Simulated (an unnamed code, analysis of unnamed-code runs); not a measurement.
# Reproducing a measured hyperfine coupling: [AlO4]0 centre in alpha-quartz

How near does this set-up come to the measured hyperfine coupling? Subject: [AlO4]0 centre in alpha-quartz. Set-up: PBE0 with 0.1 exact exchange, 36-site cell, PBE lattice, 420 eV, k: the zone centre alone, relaxed with the hybrid, started with the impurity moved along one bond. The model is a cell of 36 host atoms with 1 Si taken out and 1 Al put in. The isotropic coupling follows from the spin density at the nucleus, the nuclear g-factor and the total spin. Exact exchange opens the gap, stiffens bonds and lessens the self-interaction error, at many times the cost.

Measured beforehand: 17O that bears the hole, isotropic, printed as -26.0 G: -72.86 MHz, by EPR (quoted in “Hybrid functional calculations of the Al impurity in α-quartz: Hole localization and electron paramagnetic resonance parameters”, 2011, Roland Gillen and John Robertson, quoting earlier work (1981)). 27Al, isotropic, printed as -5.8 G: -16.25 MHz, by EPR (quoted in “Hybrid functional calculations of the Al impurity in α-quartz: Hole localization and electron paramagnetic resonance parameters”, 2011, Roland Gillen and John Robertson, quoting earlier work (1981)). The runs below try to reproduce this.

Calculated with the unnamed code; plane-wave PAW DFT, PBE0 form with 0.1 exact exchange; relaxation of all atoms of a defect supercell.

In doubt: the hybrid run may have settled on a false gap or state (step 2), so the values of those runs are not to be relied on.

## (1) Set-up

The cell holds 36 atoms: 11 Si, 24 O and 1 Al. Its edges and angles: a = 7.452 Å, b = 7.452 Å, c = 10.037 Å, α = 70.3°, β = 70.3°, γ = 71.4°. It derives from SiO2 (space group P3_221). Nearest the centre at fractional (0.500, 0.500, 0.515): Al24 at 0.09 Å, O29 at 1.61 Å, O36 at 1.61 Å, O7 at 1.65 Å, O14 at 1.77 Å, Si20 at 3.10 Å, Si21 at 3.10 Å, Si1 at 3.13 Å.

The host's primitive cell comes from a first run (plane-wave PAW DFT, PBE; relaxation of the host's cell and atoms): vectors of 5.018, 5.018 and 5.509 Å. That is 13.35 Å³ an atom, 6.1 % over the diffraction cell's volume. The supercell is built on it.

## (2) Relaxation, charge 0

Every later number rests on the structure around the defect, so the atoms are relaxed at the host's lattice first.

File relax/input.yaml:

```yaml
relax:
  f_tol: 0.02
  max_steps: 80
  random_displacement: { amplitude: 0.01, seed: 937 }
crystal:
  lattice:
    - [-2.50916922, 4.34600857, 5.50897409]
    - [5.01833844, 0.0, 5.50897409]
    - [5.01833844, 8.69201714, 0.0]
  atoms:
    - { symbol: Si, position: [0.095148789, 0.571517878, 0.452425606] }
    - { symbol: Si, position: [0.595148789, 0.071517878, 0.202425606] }
    - { symbol: Si, position: [0.404851211, 0.928482122, 0.035758939] }
    - { symbol: Si, position: [0.904851211, 0.428482122, 0.285758939] }
    - { symbol: Si, position: [0.0, 0.0, 0.261815455] }
    - { symbol: Si, position: [0.5, 0.5, 0.011815455] }
    - { symbol: O, position: [0.317998505, 0.476285379, 0.46906075] }
    - { symbol: O, position: [0.817998505, 0.976285379, 0.21906075] }
    - { symbol: O, position: [0.437678715, 0.023271836, 0.36030408] }
    - { symbol: O, position: [0.937678715, 0.523271836, 0.11030408] }
    - { symbol: O, position: [0.435748606, 0.691868611, 0.074922257] }
    - { symbol: O, position: [0.935748606, 0.191868611, 0.324922257] }
    - { symbol: O, position: [0.182001495, 0.023714621, 0.116202692] }
    - { symbol: O, position: [0.695148482, 0.526232983, 0.355372419] }
    - { symbol: O, position: [0.062321285, 0.476728164, 0.340779355] }
    - { symbol: O, position: [0.562321285, 0.976728164, 0.090779355] }
    - { symbol: O, position: [0.064251394, 0.808131389, 0.388730866] }
    - { symbol: O, position: [0.564251394, 0.308131389, 0.138730866] }
    - { symbol: Si, position: [0.095148789, 0.571517878, 0.952425606] }
    - { symbol: Si, position: [0.595148789, 0.071517878, 0.702425606] }
    - { symbol: Si, position: [0.404851211, 0.928482122, 0.535758939] }
    - { symbol: Si, position: [0.904851211, 0.428482122, 0.785758939] }
    - { symbol: Si, position: [0.0, 0.0, 0.761815455] }
    - { symbol: Al, position: [0.489038791, 0.497909777, 0.520839541] }
    - { symbol: O, position: [0.317998505, 0.476285379, 0.96906075] }
    - { symbol: O, position: [0.817998505, 0.976285379, 0.71906075] }
    - { symbol: O, position: [0.437678715, 0.023271836, 0.86030408] }
    - { symbol: O, position: [0.937678715, 0.523271836, 0.61030408] }
    - { symbol: O, position: [0.435748606, 0.691868611, 0.574922257] }
    - { symbol: O, position: [0.935748606, 0.191868611, 0.824922257] }
    - { symbol: O, position: [0.182001495, 0.023714621, 0.616202692] }
    - { symbol: O, position: [0.682001495, 0.523714621, 0.866202692] }
    - { symbol: O, position: [0.062321285, 0.476728164, 0.840779355] }
    - { symbol: O, position: [0.562321285, 0.976728164, 0.590779355] }
    - { symbol: O, position: [0.064251394, 0.808131389, 0.888730866] }
    - { symbol: O, position: [0.564251394, 0.308131389, 0.638730866] }
basis:
  ecutwfc: 420
  xc_grid: 2
hamiltonian:
  xc: { preset: pbe0, exx: 0.1 }
kpoints:
  mp_grid: { grid: [1, 1, 1] }
magnetization:
  spin_polarized: true
  initial_magnetization: 1
  spin_locking: { lock_magnetization: hard }
scf:
  occupations: { method: fermi_dirac, width: 0.01 }
  max_iter: 120
output:
  forces: true
checkpoint:
  write: "../relax.run"
  compress: false
  write_wavefunctions: true
  write_every: 100000
```

Command:

```bash
$ dft run input.yaml --threads 2 --pin off --max-ram 3768MiB --backend cpu --events-out ev --progress --plain --runs-dir out
```

Numbers of over 12 decimals in the logs are rounded to 6 here.

The log of the run:

```text
[... repeated set-up lines and file paths are left out, and long positions are rounded to six places ...]
Engine: dft, x86_64-unknown-linux-gnu
Pseudopotentials: kind: paw
Pseudopotential: Si, paw, valence charge 4, recommended cutoff 420 eV (normal), Si.paw
Pseudopotential: O, paw, valence charge 6, recommended cutoff 420 eV (normal), O.paw
Pseudopotential: Al, paw, valence charge 3, recommended cutoff 420 eV (normal), Al.paw
Functional definition: unnamed
  parameter a_1 = 0.1
  exchange = (1 - a_1)*pbe_x + a_1*exact_x
  correlation = pbe_c
Crystal: 36 atoms, lattice volume = 480.597 Å³
Basis set: ecut = 420 eV, 9403 PW (Γ), exchange–correlation on 100×100×144 points (8 copies of the dense FFT grid, shifted against one another)
Bands: 132, of which v1, the nominal top of the filled ones, is band 96 counted from 1 (95 counted from 0)
Symmetry: 1 space group operations
k-points: 1
Non-local potential: Si, projectors of the file, l = 0: 2, l = 1: 2, l = 2: 2
Non-local potential: O, projectors of the file, l = 0: 2, l = 1: 2, l = 2: 1
Non-local potential: Al, projectors of the file, l = 0: 2, l = 1: 2, l = 2: 1
PAW form: soft (Blöchl's): semilocal exchange-correlation on the pseudo side does not see the compensation charge
PAW frozen core: Si, regenerated for the run's functional, and the local potential with it (the file was generated under x = pbe(κ = 0.804, μ = 0.219515), c = pbe(β = 0.066725))
PAW frozen core: O, regenerated for the run's functional, and the local potential with it (the file was generated under x = pbe(κ = 0.804, μ = 0.219515), c = pbe(β = 0.066725))
PAW frozen core: Al, regenerated for the run's functional, and the local potential with it (the file was generated under x = pbe(κ = 0.804, μ = 0.219515), c = pbe(β = 0.066725))
PAW one-centre angular grid: Si, 110 points (default); XC on 64 Gauss nodes
PAW one-centre angular grid: O, 110 points (default); XC on 64 Gauss nodes
PAW one-centre angular grid: Al, 110 points (default); XC on 64 Gauss nodes
Initial density: superposition of atomic densities (chi_scale 0.1, normalization cell, long waves kept (reshape's long-wave potential 0.03 eV rms))
Starting moments: Σ|m| = 1 μB on 36 of 36 sites
Initial wavefunctions: pseudopotential atomic-orbital guess
Functional: x = pbe(κ = 0.804, μ = 0.219515), c = pbe(β = 0.066725), warm-up for x = 0.9 pbe(κ = 0.804, μ = 0.219515) + 0.1 exact, c = pbe(β = 0.066725)
iter 1 solved again at ethr=3.78e-2 eV; its pass at ethr=1.00e-1 eV (dr2=7.23e1 eV) is discarded
SCF iter   1: F=—  HF=-21207.475687 eV  |F-HF|=—  |Δ(HF+E_count)|=         —  Δρ=6.38e-2 (↑6.38e-2 ↓6.20e-2)  dr2=7.16e1  dr2_m=6.82e-2  M=1.000 μB ∫|m|=1.010 μB  β_m=0.30  ethr=3.78e-2  ⟨swp⟩=2.0  Hψ=1446  notcnv=0
preconditioner: auto → none  [insulator: Δε(μ)=0.028 eV  Ē_g=17.677 eV  σ=0.010 eV  W_gap=0.61  n_scr=102 (ndim 8)  ℏωp=23.4 eV  f_vac=0.010  D(μ)=31.57/eV (n_scr^D=332)]
SCF iter   2: F=—  HF=-21187.059257 eV  |F-HF|=—  |Δ(HF+E_count)|=    2.04e1  Δρ=2.72e-2 (↑2.37e-2 ↓2.72e-2)  dr2=8.98e0  dr2_m=2.21e-1  M=1.000 μB ∫|m|=1.044 μB  β_m=0.36  ethr=3.75e-2  ⟨swp⟩=3.0  Hψ=542  notcnv=0
SCF iter   3: F=—  HF=-21187.108207 eV  |F-HF|=—  |Δ(HF+E_count)|=   4.90e-2  Δρ=1.99e-2 (↑1.51e-2 ↓1.99e-2)  dr2=3.92e0  dr2_m=1.02e-1  M=1.000 μB ∫|m|=1.054 μB  β_m=0.35  ethr=4.70e-3  ⟨swp⟩=7.0  Hψ=824  notcnv=0
SCF iter   4: F=—  HF=-21186.924766 eV  |F-HF|=—  |Δ(HF+E_count)|=   1.83e-1  Δρ=1.80e-2 (↑9.34e-3 ↓1.80e-2)  dr2=2.26e0  dr2_m=2.40e-1  M=1.000 μB ∫|m|=1.077 μB  β_m=0.35  ethr=2.05e-3  ⟨swp⟩=7.0  Hψ=679  notcnv=0
SCF iter   5: F=—  HF=-21187.232124 eV  |F-HF|=—  |Δ(HF+E_count)|=   3.07e-1  Δρ=2.13e-2 (↑6.34e-3 ↓2.13e-2)  dr2=3.79e0  dr2_m=3.52e-1  M=1.000 μB ∫|m|=1.105 μB  β_m=0.26  ethr=1.19e-3  ⟨swp⟩=6.0  Hψ=669  notcnv=0  defer=4
SCF iter   6: F=—  HF=-21186.870170 eV  |F-HF|=—  |Δ(HF+E_count)|=   3.62e-1  Δρ=1.30e-2 (↑2.85e-3 ↓1.30e-2)  dr2=1.21e0  dr2_m=1.61e-1  M=1.000 μB ∫|m|=1.084 μB  β_m=0.20  ethr=1.19e-3  ⟨swp⟩=5.5  Hψ=599  notcnv=0
SCF iter   7: F=—  HF=-21186.822412 eV  |F-HF|=—  |Δ(HF+E_count)|=   4.78e-2  Δρ=5.57e-3 (↑2.07e-3 ↓5.57e-3)  dr2=1.65e-1  dr2_m=3.27e-2  M=1.000 μB ∫|m|=1.076 μB  β_m=0.19  ethr=6.33e-4  ⟨swp⟩=7.5  Hψ=581  notcnv=0  defer=1
SCF iter   8: F=—  HF=-21186.810597 eV  |F-HF|=—  |Δ(HF+E_count)|=   1.18e-2  Δρ=3.62e-3 (↑1.20e-3 ↓3.62e-3)  dr2=4.92e-2  dr2_m=1.59e-2  M=1.000 μB ∫|m|=1.074 μB  β_m=0.46  ethr=8.64e-5  ⟨swp⟩=6.0  Hψ=646  notcnv=0  defer=3
SCF iter   9: F=—  HF=-21186.811704 eV  |F-HF|=—  |Δ(HF+E_count)|=   1.11e-3  Δρ=1.55e-3 (↑5.72e-4 ↓1.55e-3)  dr2=1.30e-2  dr2_m=2.80e-3  M=1.000 μB ∫|m|=1.075 μB  β_m=0.42  ethr=2.57e-5  ⟨swp⟩=7.0  Hψ=666  notcnv=0  defer=4
SCF iter  10: F=—  HF=-21186.816271 eV  |F-HF|=—  |Δ(HF+E_count)|=   4.57e-3  Δρ=3.33e-3 (↑4.83e-4 ↓3.33e-3)  dr2=7.10e-2  dr2_m=1.10e-2  M=1.000 μB ∫|m|=1.088 μB  β_m=0.30  ethr=6.82e-6  ⟨swp⟩=7.0  Hψ=802  notcnv=0  recentre
SCF iter  11: F=—  HF=-21186.812346 eV  |F-HF|=—  |Δ(HF+E_count)|=   3.93e-3  Δρ=2.27e-3 (↑3.20e-4 ↓2.27e-3)  dr2=2.76e-2  dr2_m=5.51e-3  M=1.000 μB ∫|m|=1.078 μB  β_m=0.22  ethr=6.82e-6  ⟨swp⟩=6.5  Hψ=703  notcnv=0
iter 12 solved again at ethr=6.16e-7 eV; its pass at ethr=6.82e-6 eV (dr2=1.18e-3 eV) is discarded
SCF iter  12: F=—  HF=-21186.811736 eV  |F-HF|=—  |Δ(HF+E_count)|=   6.09e-4  Δρ=6.76e-4 (↑2.08e-4 ↓6.76e-4)  dr2=1.17e-3  dr2_m=6.73e-4  M=1.000 μB ∫|m|=1.082 μB  β_m=0.33  ethr=6.16e-7  ⟨swp⟩=2.5  Hψ=990  notcnv=0
SCF iter  13: F=—  HF=-21186.811913 eV  |F-HF|=—  |Δ(HF+E_count)|=   1.77e-4  Δρ=5.65e-4 (↑1.50e-4 ↓5.65e-4)  dr2=1.60e-3  dr2_m=3.70e-4  M=1.000 μB ∫|m|=1.083 μB  β_m=0.32  ethr=6.15e-7  ⟨swp⟩=6.5  Hψ=545  notcnv=0  defer=2
SCF iter  14: F=—  HF=-21186.811927 eV  |F-HF|=—  |Δ(HF+E_count)|=   1.39e-5  Δρ=4.22e-4 (↑7.26e-5 ↓4.22e-4)  dr2=7.39e-4  dr2_m=2.22e-4  M=1.000 μB ∫|m|=1.084 μB  β_m=0.30  ethr=6.15e-7  ⟨swp⟩=3.0  Hψ=482  notcnv=0
SCF iter  15: F=—  HF=-21186.811913 eV  |F-HF|=—  |Δ(HF+E_count)|=   1.38e-5  Δρ=1.57e-4 (↑4.95e-5 ↓1.57e-4)  dr2=7.60e-5  dr2_m=3.67e-5  M=1.000 μB ∫|m|=1.085 μB  β_m=0.30  ethr=3.87e-7  ⟨swp⟩=3.0  Hψ=462  notcnv=0  defer=1
SCF iter  16: F=—  HF=-21186.811929 eV  |F-HF|=—  |Δ(HF+E_count)|=   1.57e-5  Δρ=1.24e-4 (↑4.04e-5 ↓1.24e-4)  dr2=4.64e-5  dr2_m=2.28e-5  M=1.000 μB ∫|m|=1.085 μB  β_m=0.42  ethr=3.98e-8  ⟨swp⟩=3.0  Hψ=504  notcnv=0
SCF iter  17: F=—  HF=-21186.811937 eV  |F-HF|=—  |Δ(HF+E_count)|=   7.77e-6  Δρ=1.09e-4 (↑2.71e-5 ↓1.09e-4)  dr2=5.89e-5  dr2_m=1.42e-5  M=1.000 μB ∫|m|=1.085 μB  β_m=0.41  ethr=2.43e-8  ⟨swp⟩=3.0  Hψ=467  notcnv=0
[...]
SCF iter   5: F=—  HF=-21190.601616 eV  |F-HF|=—  |Δ(HF+E_count)|=  8.88e-10  Δρ=1.19e-6 (↑4.20e-7 ↓1.19e-6)  dr2=8.91e-9  dr2_m=1.63e-9  M=1.000 μB ∫|m|=1.132 μB  β_m=0.51  ethr=6.89e-12  ⟨swp⟩=4.0  Hψ=501  notcnv=0
SCF iter   6: F=-21190.601616 eV  HF=-21190.601616 eV  |F-HF|=1.68e-9  |Δ(HF+E_count)|=  4.58e-10  Δρ=8.22e-7 (↑2.48e-7 ↓8.22e-7)  dr2=3.06e-9  dr2_m=9.14e-10  M=1.000 μB ∫|m|=1.132 μB  ethr=4.02e-12  ⟨swp⟩=4.0  Hψ=492  notcnv=0
SCF 29 converged in 6 iterations: F = -21190.601616 eV  dr2 = 3.06e-9
  Residual-converged pass: ⟨swp⟩=2.0  Hψ=455  notcnv=0  max |occ|·‖R‖ = 7.9e-7 eV (tolerance 1.2e-6 eV)  dr2=3.10e-9  dr2_m=9.18e-10  dr2_onsite=2.22e-10  max |Δocc| = 3.6e-23
hybrid outer 2: dexx = +7.235e-8 eV, tail = 8.47e-9 eV, Δε = 1.93e-4 eV (about 1.31e-5 eV left of the loop's levels), ΔF = 7.62e-3 eV/Å (tail 1.90e-3)
the filled states extend beyond the cell (their overlap across the Brillouin zone is 0.273, against 0 in a metal and nearly 1 for localised states). With one k-point a hybrid's gap, moments and forces can then be wrong. [...]
this state was not tested for a lower state beside it, because the functional holds exact exchange (a hybrid, or Hartree-Fock), whose exchange loop this test does not read (fock_operator); [...]
relax step  12: F+E_penalty+E_count = -21190.60161589 eV  Δ(F+E_penalty+E_count) = -1.119e-4 eV  max|allowed force component| = 1.849e-2 eV/Å  Δτ_max = 0.0037 Å  (15 SCF iters, accepted)
hybrid SCF converged: 2 outer / 15 inner (+0 warm-up), last move |dexx| = 7.24e-8 eV, tail = 8.47e-9 eV
Magnetization: 1.0000 μB (96.0000 up, 95.0000 down)
Absolute magnetization: 1.1329 μB (∫|ρ↑−ρ↓|, with the PAW one-centre terms)
Spin contamination: 0.0032 ħ² per cell (⟨S²⟩ above its minimum at these occupations)
Per-site moments (μB) at R_I (Å): [(-0.000905323, 0.664509), (-6.556392461479176e-5, 0.667095), (-2.0194229517731162e-6, 0.664320), [... 33 left out ...]
Free energy (F): -21190.601616 eV
Harris-Foulkes:  -21190.601616 eV  (|F-HF|=1.68e-9)
Internal energy: -21190.601616 eV  (E = F + TS)
E sigma→0 (E₀):  -21190.601616 eV
Fermi energy:    1.651367 (↑ 4.657066, ↓ 1.651364) eV
--- Per-component energies (eV) ---
  E_band       = -1080.557117
  E_kinetic    = 4809.060985
  E_local      = -12192.445486  (includes V_loc(G=0)·N_el)
  E_nonlocal   = 1414.769389
  E_hartree    = 4402.313321
  E_xc         = -2211.292068
  E_vxc        = -2566.635367  (∫ρ·V_xc dr)
  E_exx        = -250.559714  (= α·E_x^exact, valence–valence)
  E_paw        = -9901.176366  (= ΣΔE_a)
  E_vpaw       = -848.876008  (= ΣTr[D̂ρ^β])
  E_aug_tail   = 0.061979  (compensation charges beyond the density's cutoff)
  E_ewald      = -7260.821618
  E_core_change = -0.512038  (= ΣΔE_core)
  E_smearing   = -0.000000  (= −TS)
  E_closure    = -0.000000  (closes the sum)
  Σ components = -21190.601616   (vs F -21190.601616, Δ=0.00e0)
--- Forces (eV/Å), atoms counted from 1 ---
  atom   1  Si    -0.00199223     0.00174422     0.00152928
  atom   2  Si    -0.00308416    -0.00169694    -0.00268013
  atom   3  Si     0.00733042     0.00689841    -0.00375663
  atom   4  Si    -0.00009855     0.00767316    -0.00431023
  atom   5  Si    -0.00583996     0.00096832     0.00245717
  atom   6  Si     0.00222196    -0.00055186     0.00145467
  atom   7  O     -0.00078867     0.00434894     0.00444080
  atom   8  O      0.00142466     0.00064177    -0.00086850
  atom   9  O      0.00641735     0.00418395    -0.00327617
  atom  10  O      0.00055354    -0.00161279    -0.00473667
  atom  11  O     -0.00130797     0.00181355     0.00013998
  atom  12  O      0.00079386     0.00073774     0.00052599
  atom  13  O     -0.00420199     0.00026867     0.00165144
  atom  14  O      0.01849268     0.00494420    -0.01250696
  atom  15  O     -0.00195527    -0.00159361     0.00103708
  atom  16  O     -0.00070956    -0.00414277     0.00034401
  atom  17  O      0.00404471    -0.00012471     0.00063376
  atom  18  O     -0.00272076     0.00070315     0.00197128
  atom  19  Si    -0.00725019    -0.00375801     0.00528570
  atom  20  Si    -0.00937440    -0.00403581     0.00136764
  atom  21  Si     0.00489856    -0.00200109     0.00046602
  atom  22  Si    -0.00269864    -0.00128796     0.00331045
  atom  23  Si    -0.00466974    -0.00355869     0.00615982
  atom  24  Al    -0.00363890    -0.00126862     0.00314825
  atom  25  O      0.00332248    -0.00599956    -0.00341162
  atom  26  O      0.00021367     0.00234511    -0.00093704
  atom  27  O     -0.00103759    -0.00566012     0.00002434
  atom  28  O      0.00098351     0.00347386    -0.00398196
  atom  29  O     -0.00960805    -0.00099302    -0.00896506
  atom  30  O     -0.00084622    -0.00204815    -0.00002808
  atom  31  O     -0.00046701    -0.00068239    -0.00212830
  atom  32  O      0.00086702    -0.00128028    -0.00052476
  atom  33  O      0.00025250     0.00189371     0.00212088
  atom  34  O      0.00597641     0.00711490     0.00502714
  atom  35  O     -0.00170670     0.00418213    -0.00138265
  atom  36  O      0.00616495    -0.01161046     0.01042059
  max |Σ_I F_I| component: 3.83e-5 eV/Å
--- Band table (eV) ---
  k-point 0 ↑: bands = ["-18.6589", "-18.2360", "-18.1607", "-18.0253", [... 112 left out ...] "12.6620", "12.7633", "12.8385", "12.9260"]
  k-point 0 ↓: bands = ["-18.6348", "-18.2181", "-18.1146", "-17.9882", [... 112 left out ...] "12.6709", "12.7833", "12.8508", "12.9526"]
  guard bands above this table: 12 of the run's 132 bands. The solve was not asked for them (output.publish_guard_bands: true or output.eigenvalues: true publishes all)
--- Relaxed structure (12 steps of the walk, 11 accepted, 0 SCFs on fresh bases) ---
  F+E_penalty+E_count = -21190.60161589 eV   max|allowed force component| = 1.849e-2 eV/Å
  atoms:
    - { symbol: Si, position: [0.090430, 0.569127, 0.450017] }
    - { symbol: Si, position: [0.591513, 0.070426, 0.204076] }
    - { symbol: Si, position: [0.402853, 0.917391, 0.040555] }
    - { symbol: Si, position: [0.905865, 0.427461, 0.277975] }
    - { symbol: Si, position: [-0.003477, -0.004163, 0.259588] }
    - { symbol: Si, position: [0.501583, 0.497344, 0.008107] }
    - { symbol: O, position: [0.308016, 0.467623, 0.472094] }
    - { symbol: O, position: [0.812054, 0.970017, 0.222956] }
    - { symbol: O, position: [0.433806, 0.044739, 0.362444] }
    - { symbol: O, position: [0.943471, 0.520351, 0.103006] }
    - { symbol: O, position: [0.431645, 0.682012, 0.078870] }
    - { symbol: O, position: [0.932918, 0.192250, 0.316490] }
    - { symbol: O, position: [0.177827, 0.014224, 0.114504] }
    - { symbol: O, position: [0.684350, 0.526861, 0.358037] }
    - { symbol: O, position: [0.056259, 0.476431, 0.337827] }
    - { symbol: O, position: [0.552003, 0.965355, 0.102893] }
    - { symbol: O, position: [0.063495, 0.805040, 0.385919] }
    - { symbol: O, position: [0.573260, 0.302368, 0.128422] }
    - { symbol: Si, position: [0.099961, 0.573555, 0.946210] }
    - { symbol: Si, position: [0.601746, 0.067830, 0.709887] }
    - { symbol: Si, position: [0.404820, 0.945733, 0.536830] }
    - { symbol: Si, position: [0.903651, 0.432649, 0.783265] }
    - { symbol: Si, position: [0.002204, 0.002491, 0.765243] }
    - { symbol: Al, position: [0.497306, 0.497692, 0.520948] }
    - { symbol: O, position: [0.320572, 0.474246, 0.964923] }
    - { symbol: O, position: [0.824229, 0.966660, 0.726687] }
    - { symbol: O, position: [0.445662, 0.006182, 0.865764] }
    - { symbol: O, position: [0.932753, 0.523524, 0.607923] }
    - { symbol: O, position: [0.431737, 0.713530, 0.572720] }
    - { symbol: O, position: [0.932320, 0.196403, 0.826153] }
    - { symbol: O, position: [0.182325, 0.036969, 0.619879] }
    - { symbol: O, position: [0.682741, 0.529464, 0.863797] }
    - { symbol: O, position: [0.063325, 0.486116, 0.832255] }
    - { symbol: O, position: [0.566781, 0.987241, 0.590594] }
    - { symbol: O, position: [0.074023, 0.809804, 0.888417] }
    - { symbol: O, position: [0.571341, 0.300122, 0.655800] }
```

Wall time 5.6 min (2 threads of Intel Xeon 6975P-C (Granite Rapids), shared host); peak memory 1.2 GiB.

[end of part 1 of 2]

[Logs are printed without paths, hosts, clocks, repeated set-up lines and the standing remarks that a program may print on its own settings, such as how far it seeks lower states.]

[Hosts, paths, dates, database ids (printed as entryN), source tags and the programs' standing remarks are cut or masked in the printed files.]

[For some hosts the program warned that the k-mesh of the response run may be too coarse for force constants and the static dielectric constant; such warnings are not shown here.]
